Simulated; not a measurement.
An input for the program (Zr2CO2 (MXene monolayer)):

```yaml
crystal:
  lattice:
    - [3.2082313282, 0.0, 0.0]
    - [-1.6041156641, 2.8643400324, 0.0]
    - [0.0, 0.0, 32.5]
  atoms:
    - { symbol: C, position: [0.0, 0.0, 0.5] }
    - { symbol: Zr, position: [0.3365781665, 0.673156333, 0.5432329223] }
    - { symbol: Zr, position: [0.6634218335, 0.326843667, 0.4567670777] }
    - { symbol: O, position: [0.6650329139, 0.3300658279, 0.572245274] }
    - { symbol: O, position: [0.3349670861, 0.6699341721, 0.427754726] }
  periodic: [true, true, false]
kpoints:
  mp_grid: { grid: [6, 6, 1] }
  band_path:
    path: [[0.0, 0.0, 0.0], [0.5, 0.0, 0.0], [0.3333333333, 0.3333333333, 0.0]]
    npoints: 1
hamiltonian:
  xc: hse06
  pseudopotentials: { kind: paw, paw: { folder: soft_1 } }
scf:
  occupations: { method: fixed }
  n_extra_bands: 5
output:
  eigenvalues: true
```

```sh
dft run input.yaml --threads 8 --pin off --max-ram 17510MiB --backend cpu --events-out ev --progress --plain --runs-dir out
```

Q: How long will it take on 8 threads of Arm Neoverse V1, shared host, and how much memory?

It took 47 s; on shared hardware allow 24 s to 94 s. Peak host memory was 5.9 GiB. The sizes that set the cost: 5949 plane waves a state, 13 irreducible k points and 17 SCF cycles.

Exact exchange couples every pair of k points and filled bands, so it costs far more than a semilocal run.

[Paths, hosts, dates, memory and timing lines, banners, echoed tables and standing remarks are left out of the program output.]

[Logs are printed without paths, hosts, clocks, repeated set-up lines and the standing remarks that a program may print on its own settings, such as how far it seeks lower states.]

[Runs of the session that timed out or met a known fault of the program may be left out.]

[Cells called generated may have been cut or substituted from an entry of the Crystallography Open Database or the Materials Project.]

[Hosts, paths, dates, database ids (printed as entryN), source tags and the programs' standing remarks are cut or masked in the printed files.]
